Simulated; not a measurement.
# GeF2 monolayer (1T) under biaxial strain in the plane of the sheet

Aim: how do the optical modes of GeF2 monolayer (1T) shift and split under this strain?

Program: an electronic-structure code. Level of theory: DFT PBE, scalar-relativistic, plane waves, PAW; PAW set soft_1. Results are calculated unless marked as measured.

Most raw output is cut from this account.

## Step 1: The structure

The cell holds 3 atoms: 1 Ge and 2 F. Cell: a = 3.300 Å, b = 3.300 Å, c = 27.600 Å, α = 90.0°, β = 90.0°, γ = 120.0°. Vacuum lies along c. The height across the vacuum is the one that the program set for its solve, not the one typed.

## Step 2: A rough relaxation first

A rough relaxation comes first, because large forces or stress need no tight tolerances yet. The program lengthens the typed cell of 20.0 Å along the normal to 27.6 Å, as its cut-off of the electrostatics needs, and moves no atom.

Contents of input.yaml:

```yaml
crystal:
  lattice:
    - [3.3, 0.0, 0.0]
    - [-1.65, 2.85788, 0.0]
    - [0.0, 0.0, 20.0]
  atoms:
    - { symbol: Ge, position: [0.0, 0.0, 0.5] }
    - { symbol: F, position: [0.333333, 0.666667, 0.5475] }
    - { symbol: F, position: [0.666667, 0.333333, 0.4525] }
  periodic: [true, true, false]
kpoints:
  mp_grid: { grid: [9, 9, 1] }
hamiltonian:
  xc: pbe
  pseudopotentials: { kind: paw, paw: { folder: soft_1 } }
scf:
  occupations: { method: gaussian, width: 0.1 }
output:
  forces: true
  stress: true
  eigenvalues: true
relax:
  adjacent_minimum: "off"
  f_tol: 0.05
  max_steps: 80
  cell: { stress_2d_tol: 0.02 }
```

Run with:

```bash
$ dft run input.yaml --threads 4 --pin off --max-ram 16384MiB --backend cpu --events-out ev --progress --plain --runs-dir out
```

Elapsed: 13 s, on 4 threads of Arm Neoverse V1, shared host; peak memory 0.58 GiB; 47 s of CPU time.

The steps of the relaxation:

```
step  energy less that of the first step (eV)  largest force component (eV/Å)  volume (Å³)
   1                                   0.0000                          1.6032       260.30
   2                                  -0.4894                          0.5023       281.78
   3                                  -0.5672                          0.1012       295.19
   4                                  -0.5705                          0.0112       299.32
   5                                  -0.5705                          0.0010       299.53
  6*                                  -0.6093                          0.0003       299.53
   7                                  -0.6142                          0.0126       305.15
   8                                  -0.6141                          0.0001       308.25
  9*                                  -0.6170                          0.0001       308.25
  10                                  -0.6170                          0.0000       308.60
 11*                                  -0.6171                          0.0000       308.60
```

Relaxation steps marked * repeat the geometry before them on a plane-wave basis chosen anew for their cell, so energy and pressure can jump there.

The run keeps the 12 symmetry operations that it works with, so distortions that break them were not tested.

```
cell as run  before  after  change
      a (Å)   3.300  3.593  +8.9 %
      b (Å)   3.300  3.593  +8.9 %
```

The atoms that moved most (Å, along periodic axes as changes of fractional coordinates times the final cell, across vacuum about the mean position):

```
atom     dx     dy      dz  length
  F2  0.000  0.000   0.026   0.026
  F3  0.000  0.000  -0.026   0.026
```

Final coordinates:

```
Ge F
1.0
     3.59318    0.00000    0.00000
    -1.79659    3.11179    0.00000
     0.00000    0.00000   27.60000
Ge F
1 2
Direct
  0.00000 0.00000 0.36232
  0.33333 0.66667 0.39769
  0.66667 0.33333 0.32695
```

Numbers from this step:

| Quantity | Value |
| --- | --- |
| gap on the k-mesh | 2.695 eV |
| area per atom | 3.727 Å² |

The cell grew by 8.9 % in its periodic edges. From the first step to the last the energy fell by 0.617 eV, across changes of basis, and the largest move was 0.026 Å (F2 and 1 other atom alike).

## Step 3: Bringing the structure to rest

The cell and atoms are relaxed, since residual forces and stress would shift the frequencies.

Contents of input.yaml:

```yaml
crystal:
  lattice:
    - [3.5931813012, 0.0, 0.0]
    - [-1.7965906506, 3.1117862873, 0.0]
    - [0.0, 0.0, 27.6]
  atoms:
    - { symbol: Ge, position: [0.0, 0.0, 0.3623188406] }
    - { symbol: F, position: [0.3333333333, 0.6666666667, 0.3976909481] }
    - { symbol: F, position: [0.6666666667, 0.3333333333, 0.3269467331] }
  periodic: [true, true, false]
kpoints:
  mp_grid: { grid: [9, 9, 1] }
hamiltonian:
  xc: pbe
  pseudopotentials: { kind: paw, paw: { folder: soft_1 } }
scf:
  occupations: { method: gaussian, width: 0.02 }
output:
  forces: true
  stress: true
  eigenvalues: true
  write_density: true
  write_potential: true
  elf: true
  volumetric_format: npy
relax:
  adjacent_minimum: "off"
  f_tol: 0.005
  max_steps: 80
  cell: { stress_2d_tol: 0.02 }
```

Run time: 3 s. Hardware: 4 threads; peak memory 0.59 GiB.

Little changed from the start: no atom moved by 0.005 Å and no cell edge by 0.1 %.

Valence density in the ac plane at fractional y = 0.000, with atoms of Ge within 0.2 Å of it. It is the smooth field of the valence electrons, not physical close to the nuclei.

Ten steps, logarithmic in the rise over the least value, from '0' (0 e/Å³) to '9' (19 e/Å³), each cell a mean:
```
00000000000000
00000000000000
00000000000000
00000000000000
00000000000000
00000000000000
00000000000000
00000000000000
00000000000000
00000000000000
00000000000000
00000000000000
00000000000000
00000000000000
65311111111235
98521111111369
00000000000000
00000000000000
00000000000000
00000000000000
00000000000000
00000000000000
00000000000000
00000000000000
```
Columns run along a (3.6 Å), rows up along c (27.6 Å). Atoms in or near the plane, at fractional coordinates: Ge at (0.00, 0.36).

Electrostatic potential energy in the ac plane at fractional y = 0.000, with atoms of Ge within 0.2 Å of it. With pseudopotentials it is smooth inside the atoms' cores, unlike the true potential.

Values in eV, 24 rows by 14 columns, each cell a mean:
```
  0   0   0   0   0   0   0   0   0   0   0   0   0   0
  0   0   0   0   0   0   0   0   0   0   0   0   0   0
  0   0   0   0   0   0   0   0   0   0   0   0   0   0
  0   0   0   0   0   0   0   0   0   0   0   0   0   0
  0   0   0   0   0   0   0   0   0   0   0   0   0   0
  0   0   0   0   0   0   0   0   0   0   0   0   0   0
  0   0   0   0   0   0   0   0   0   0   0   0   0   0
  0   0   0   0   0   0   0   0   0   0   0   0   0   0
  0   0   0   0   0   0   0   0   0   0   0   0   0   0
  0   0   0   0   0   0   0   0   0   0   0   0   0   0
  0   0   0   0   0   0   0   0   0   0   0   0   0   0
  0   0   0   0   0   0   0   0   0   0   0   0   0   0
  0   0   0   0   0   0   0   0   0   0   0   0   0   0
 -2  -2  -1  -1  -1   0   0   0   0   0  -1  -1  -2  -2
-13 -12 -11 -10  -6  -3  -3  -2  -2  -4  -7 -10 -12 -13
-15 -15 -15 -14 -10  -5  -3  -3  -3  -6 -11 -14 -15 -15
 -6  -5  -4  -3  -2  -1  -1  -1  -1  -1  -2  -3  -5  -6
  0   0   0   0   0   0   0   0   0   0   0   0   0   0
  0   0   0   0   0   0   0   0   0   0   0   0   0   0
  0   0   0   0   0   0   0   0   0   0   0   0   0   0
  0   0   0   0   0   0   0   0   0   0   0   0   0   0
  0   0   0   0   0   0   0   0   0   0   0   0   0   0
  0   0   0   0   0   0   0   0   0   0   0   0   0   0
  0   0   0   0   0   0   0   0   0   0   0   0   0   0
```
Columns run along a (3.6 Å; values clipped at the 3rd and 97th percentile), rows up along c (27.6 Å). Atoms in or near the plane, at fractional coordinates: Ge at (0.00, 0.36).

ELF in the ac plane at fractional y = 0.000, with atoms of Ge within 0.2 Å of it. It is the smooth field of the valence electrons, not physical close to the nuclei.

Ten even steps from '_' (0.00 × 1e-1) to '@' (5.40 × 1e-1), each cell a mean:
```
____________________________
____________________________
____________________________
____________________________
____________________________
____________________________
____________________________
____________________________
____________________________
____________________________
____________________________
____________________________
____________________________
....______..----::..______..
%%%%##++::--==++==::--++##%%
@@%%%%##==::::::::::++%%%%%%
++==--....--++**==::....--++
____________________________
____________________________
____________________________
____________________________
____________________________
____________________________
____________________________
```
Columns run along a (3.6 Å), rows up along c (27.6 Å). Atoms in or near the plane, at fractional coordinates: Ge at (0.00, 0.36).

## Step 4: Tight relaxation

Phonons need small forces and stress, so the relaxation is finished with tight tolerances on 9×9×1 k points.

Edit input.yaml of step 3 so:

```diff
@@ -16,3 +16,3 @@
 scf:
-  occupations: { method: gaussian, width: 0.02 }
+  occupations: { method: fixed }
 output:
@@ -27,4 +27,4 @@
   adjacent_minimum: "off"
-  f_tol: 0.005
-  max_steps: 80
-  cell: { stress_2d_tol: 0.02 }
+  f_tol: 0.001
+  max_steps: 60
+  cell: { stress_2d_tol: 0.002 }
```

It took 3.6 s on 4 threads; peak memory 0.59 GiB; 13 s of CPU time.

Little changed from the start: no atom moved by 0.005 Å and no cell edge by 0.1 %.

Valence density in the ac plane at fractional y = 0.000, with atoms of Ge within 0.2 Å of it. It is the smooth field of the valence electrons, not physical close to the nuclei.

Values in e/Å³, 24 rows by 14 columns, each cell a mean:
```
 0  0  0  0  0  0  0  0  0  0  0  0  0  0
 0  0  0  0  0  0  0  0  0  0  0  0  0  0
 0  0  0  0  0  0  0  0  0  0  0  0  0  0
 0  0  0  0  0  0  0  0  0  0  0  0  0  0
 0  0  0  0  0  0  0  0  0  0  0  0  0  0
 0  0  0  0  0  0  0  0  0  0  0  0  0  0
 0  0  0  0  0  0  0  0  0  0  0  0  0  0
 0  0  0  0  0  0  0  0  0  0  0  0  0  0
 0  0  0  0  0  0  0  0  0  0  0  0  0  0
 0  0  0  0  0  0  0  0  0  0  0  0  0  0
 0  0  0  0  0  0  0  0  0  0  0  0  0  0
 0  0  0  0  0  0  0  0  0  0  0  0  0  0
 0  0  0  0  0  0  0  0  0  0  0  0  0  0
 0  0  0  0  0  0  0  0  0  0  0  0  0  0
 4  2  1  0  0  0  0  0  0  0  0  0  1  2
19 10  2  1  0  0  0  0  0  0  0  1  3 12
 0  0  0  0  0  0  0  0  0  0  0  0  0  0
 0  0  0  0  0  0  0  0  0  0  0  0  0  0
 0  0  0  0  0  0  0  0  0  0  0  0  0  0
 0  0  0  0  0  0  0  0  0  0  0  0  0  0
 0  0  0  0  0  0  0  0  0  0  0  0  0  0
 0  0  0  0  0  0  0  0  0  0  0  0  0  0
 0  0  0  0  0  0  0  0  0  0  0  0  0  0
 0  0  0  0  0  0  0  0  0  0  0  0  0  0
```
Columns run along a (3.6 Å), rows up along c (27.6 Å). Atoms in or near the plane, at fractional coordinates: Ge at (0.00, 0.36).

ELF in the ac plane at fractional y = 0.000, with atoms of Ge within 0.2 Å of it. It is the smooth field of the valence electrons, not physical close to the nuclei.

Values in units of 1e-1, 24 rows by 14 columns, each cell a mean:
```
0.0 0.0 0.0 0.0 0.0 0.0 0.0 0.0 0.0 0.0 0.0 0.0 0.0 0.0
0.0 0.0 0.0 0.0 0.0 0.0 0.0 0.0 0.0 0.0 0.0 0.0 0.0 0.0
0.0 0.0 0.0 0.0 0.0 0.0 0.0 0.0 0.0 0.0 0.0 0.0 0.0 0.0
0.0 0.0 0.0 0.0 0.0 0.0 0.0 0.0 0.0 0.0 0.0 0.0 0.0 0.0
0.0 0.0 0.0 0.0 0.0 0.0 0.0 0.0 0.0 0.0 0.0 0.0 0.0 0.0
0.0 0.0 0.0 0.0 0.0 0.0 0.0 0.0 0.0 0.0 0.0 0.0 0.0 0.0
0.0 0.0 0.0 0.0 0.0 0.0 0.0 0.0 0.0 0.0 0.0 0.0 0.0 0.0
0.0 0.0 0.0 0.0 0.0 0.0 0.0 0.0 0.0 0.0 0.0 0.0 0.0 0.0
0.0 0.0 0.0 0.0 0.0 0.0 0.0 0.0 0.0 0.0 0.0 0.0 0.0 0.0
0.0 0.0 0.0 0.0 0.0 0.0 0.0 0.0 0.0 0.0 0.0 0.0 0.0 0.0
0.0 0.0 0.0 0.0 0.0 0.0 0.0 0.0 0.0 0.0 0.0 0.0 0.0 0.0
0.0 0.0 0.0 0.0 0.0 0.0 0.0 0.0 0.0 0.0 0.0 0.0 0.0 0.0
0.0 0.0 0.0 0.0 0.0 0.1 0.1 0.1 0.1 0.0 0.0 0.0 0.0 0.0
0.9 0.7 0.4 0.3 0.5 1.0 1.6 1.9 1.5 0.9 0.4 0.3 0.4 0.7
4.8 4.6 4.1 2.8 1.6 1.7 2.5 3.0 2.3 1.6 1.8 3.2 4.3 4.6
5.4 4.3 4.6 4.3 2.5 1.3 1.2 1.4 1.2 1.4 2.9 4.6 4.4 4.4
3.1 2.6 1.7 0.9 0.9 1.7 2.8 3.3 2.6 1.5 0.8 1.0 1.9 2.7
0.0 0.0 0.0 0.1 0.1 0.3 0.4 0.5 0.4 0.2 0.1 0.0 0.0 0.0
0.0 0.0 0.0 0.0 0.0 0.0 0.0 0.0 0.0 0.0 0.0 0.0 0.0 0.0
0.0 0.0 0.0 0.0 0.0 0.0 0.0 0.0 0.0 0.0 0.0 0.0 0.0 0.0
0.0 0.0 0.0 0.0 0.0 0.0 0.0 0.0 0.0 0.0 0.0 0.0 0.0 0.0
0.0 0.0 0.0 0.0 0.0 0.0 0.0 0.0 0.0 0.0 0.0 0.0 0.0 0.0
0.0 0.0 0.0 0.0 0.0 0.0 0.0 0.0 0.0 0.0 0.0 0.0 0.0 0.0
0.0 0.0 0.0 0.0 0.0 0.0 0.0 0.0 0.0 0.0 0.0 0.0 0.0 0.0
```
Columns run along a (3.6 Å), rows up along c (27.6 Å). Atoms in or near the plane, at fractional coordinates: Ge at (0.00, 0.36).

Electrostatic potential energy in the ac plane at fractional y = 0.000, with atoms of Ge within 0.2 Å of it. With pseudopotentials it is smooth inside the atoms' cores, unlike the true potential.

Values in eV, 24 rows by 14 columns, each cell a mean:
```
  0   0   0   0   0   0   0   0   0   0   0   0   0   0
  0   0   0   0   0   0   0   0   0   0   0   0   0   0
  0   0   0   0   0   0   0   0   0   0   0   0   0   0
  0   0   0   0   0   0   0   0   0   0   0   0   0   0
  0   0   0   0   0   0   0   0   0   0   0   0   0   0
  0   0   0   0   0   0   0   0   0   0   0   0   0   0
  0   0   0   0   0   0   0   0   0   0   0   0   0   0
  0   0   0   0   0   0   0   0   0   0   0   0   0   0
  0   0   0   0   0   0   0   0   0   0   0   0   0   0
  0   0   0   0   0   0   0   0   0   0   0   0   0   0
  0   0   0   0   0   0   0   0   0   0   0   0   0   0
  0   0   0   0   0   0   0   0   0   0   0   0   0   0
  0   0   0   0   0   0   0   0   0   0   0   0   0   0
 -2  -2  -1  -1  -1   0   0   0   0   0  -1  -1  -2  -2
-13 -12 -11 -10  -6  -3  -3  -2  -2  -4  -7 -10 -12 -13
-15 -15 -15 -14 -10  -5  -3  -3  -3  -6 -11 -14 -15 -15
 -6  -5  -4  -3  -2  -1  -1  -1  -1  -1  -2  -3  -5  -6
  0   0   0   0   0   0   0   0   0   0   0   0   0   0
  0   0   0   0   0   0   0   0   0   0   0   0   0   0
  0   0   0   0   0   0   0   0   0   0   0   0   0   0
  0   0   0   0   0   0   0   0   0   0   0   0   0   0
  0   0   0   0   0   0   0   0   0   0   0   0   0   0
  0   0   0   0   0   0   0   0   0   0   0   0   0   0
  0   0   0   0   0   0   0   0   0   0   0   0   0   0
```
Columns run along a (3.6 Å; values clipped at the 3rd and 97th percentile), rows up along c (27.6 Å). Atoms in or near the plane, at fractional coordinates: Ge at (0.00, 0.36).

The largest force component left is 0.0032 meV/Å, within the tolerances set.

## Step 5: Modes at rest

Phonons follow from the second derivative of the energy, found here by linear response.

The modes at rest are the reference of the series.

input.yaml, the sections that differ from step 4:

```yaml
output:
  eigenvalues: true
phonons:
  method: dfpt
# crystal, kpoints, hamiltonian, scf: as in step 4
# relax: removed
```

Run time: 28 s. Hardware: 4 threads; peak memory 0.94 GiB.

Numbers from this step:

- sum-rule residual before enforcement: 4.81e-5 eV/Å²
- point group: -3m
- highest optical mode at the zone centre (no LO-TO term): 283.9 cm⁻¹
- lowest optical zone-centre mode: -165.4 cm⁻¹

Without the LO-TO term. Patterns of degenerate modes are one choice out of their space. The modes at Γ (shares of kinetic energy by element, %) (negative means imaginary):

```
mode  frequency (cm⁻¹)  symmetry  Ge %  F %
   1            -165.4        Eu    34   66
   2            -165.4        Eu    34   66
   3               0.0  acoustic    66   34
   4               0.0  acoustic    66   34
   5               0.0  acoustic    66   34
   6             213.0        Eg     0  100
   7             213.0        Eg     0  100
   8             255.7       A1g     0  100
   9             283.9       A2u    34   66
```

Displacements in mode 1 (-165.4 cm⁻¹), the largest set to 1:
```
Ge1  0.00  0.52  0.00
F2   0.00 -1.00  0.00
F3   0.00 -1.00  0.00
```

Displacements in mode 6 (213.0 cm⁻¹), the largest set to 1:
```
Ge1  0.00  0.00  0.00
F2   0.18  1.00  0.00
F3  -0.18 -1.00  0.00
```

Before it was imposed, the acoustic sum rule was missed by 4.8e-5 eV/Å². Small misses are needed for a sound result but don't prove that mesh and cutoff are converged. The lowest optical mode is imaginary, 165.4i cm⁻¹, so the energy falls along it.

## Step 6: Relaxation of a member: biaxial strain of +5 % in the plane of the sheet

The cell takes a biaxial strain of +5 % in the plane of the sheet. The cell is held, and the atoms relax in it.

input.yaml, the sections that differ from step 5:

```yaml
crystal:
  lattice:
    - [3.7728403663, 0.0, 0.0]
    - [-1.8864201831, 3.2673756016, 0.0]
    - [0.0, 0.0, 27.6]
  atoms:
    - { symbol: Ge, position: [0.0, 0.0, 0.3623188406] }
    - { symbol: F, position: [0.3333333333, 0.6666666667, 0.3941361992] }
    - { symbol: F, position: [0.6666666667, 0.3333333333, 0.330501482] }
  periodic: [true, true, false]
output:
  forces: true
  stress: true
  eigenvalues: true
relax:
  adjacent_minimum: "off"
  f_tol: 0.001
  max_steps: 60
# kpoints, hamiltonian, scf: as in step 5
# phonons: removed
```

It took 5.2 s on 4 threads; peak memory 0.58 GiB.

Step by step:

```
step  energy less that of the first step (eV)  largest force component (eV/Å)
   1                                   0.0000                          0.0864
   2                                  -0.0020                          0.0043
   3                                  -0.0020                          0.0041
   4                                  -0.0020                          0.0001
```

The run keeps the 12 symmetry operations that it works with, so distortions that break them were not tested.

The atoms that moved most (Å):

```
atom     dx     dy      dz  length
  F2  0.000  0.000  -0.023   0.023
  F3  0.000  0.000   0.023   0.023
```

Final coordinates:

```xyz
3
Lattice="3.7728 0.0000 0.0000 -1.8864 3.2674 0.0000 0.0000 0.0000 27.6000" Properties=species:S:1:pos:R:3
Ge    0.0000    0.0000   10.0000
F     0.0000    2.1783   10.8548
F     1.8864    1.0891    9.1452
```

Numbers from this step:

- gap on the k-mesh: 2.889 eV
- area per atom: 4.109 Å²

The largest force component left is 0.083 meV/Å.

## Step 7: Zone-centre modes of the member: biaxial strain of +5 % in the plane of the sheet

The zone-centre modes follow for biaxial strain of +5 % in the plane of the sheet.

input.yaml, the sections that differ from step 6:

```yaml
crystal:
  lattice:
    - [3.7728403663, 0.0, 0.0]
    - [-1.8864201831, 3.2673756016, 0.0]
    - [0.0, 0.0, 27.6]
  atoms:
    - { symbol: Ge, position: [0.0, 0.0, 0.3623188406] }
    - { symbol: F, position: [0.3333333333, 0.6666666667, 0.3932886331] }
    - { symbol: F, position: [0.6666666667, 0.3333333333, 0.3313490481] }
  periodic: [true, true, false]
output:
  eigenvalues: true
phonons:
  method: dfpt
# kpoints, hamiltonian, scf: as in step 6
# relax: removed
```

The job ended after 31 s (4 threads; peak memory 1 GiB).

Numbers from this step:

```
sum-rule residual before enforcement                    : 4.37e-5 eV/Å²
highest optical mode at the zone centre (no LO-TO term) : 242.5 cm⁻¹
lowest optical zone-centre mode                         : -199.0 cm⁻¹
```

Without the LO-TO term. Patterns of degenerate modes are one choice out of their space. The modes at Γ (shares of kinetic energy by element, %) (negative means imaginary):

```
mode  frequency (cm⁻¹)  symmetry  Ge %  F %
   1            -199.0        Eu    34   66
   2            -199.0        Eu    34   66
   3               0.0  acoustic    66   34
   4               0.0  acoustic    66   34
   5               0.0  acoustic    66   34
   6             212.6        Eg     0  100
   7             212.6        Eg     0  100
   8             229.8       A1g     0  100
   9             242.5       A2u    34   66
```

Displacements in mode 1 (-199.0 cm⁻¹), the largest set to 1:
```
Ge1  0.00  0.52  0.00
F2   0.00 -1.00  0.00
F3   0.00 -1.00  0.00
```

Displacements in mode 7 (212.6 cm⁻¹), the largest set to 1:
```
Ge1  0.00  0.00  0.00
F2   0.76 -1.00  0.00
F3  -0.76  1.00  0.00
```

The lowest optical mode is imaginary, 199.0i cm⁻¹, so the energy falls along it, and the highest lies at 242.5 cm⁻¹.

Between step 5 and this run (strain 5 %) the value for the highest optical mode at the zone centre (no LO-TO term) moves from 284 cm⁻¹ to 242 cm⁻¹ (-15 %).

(Part 1 of 2 ends here.)

[Logs are printed without paths, hosts, clocks, repeated set-up lines and the standing remarks that a program may print on its own settings, such as how far it seeks lower states.]

[Hosts, paths, dates, database ids (printed as entryN), source tags and the programs' standing remarks are cut or masked in the printed files.]
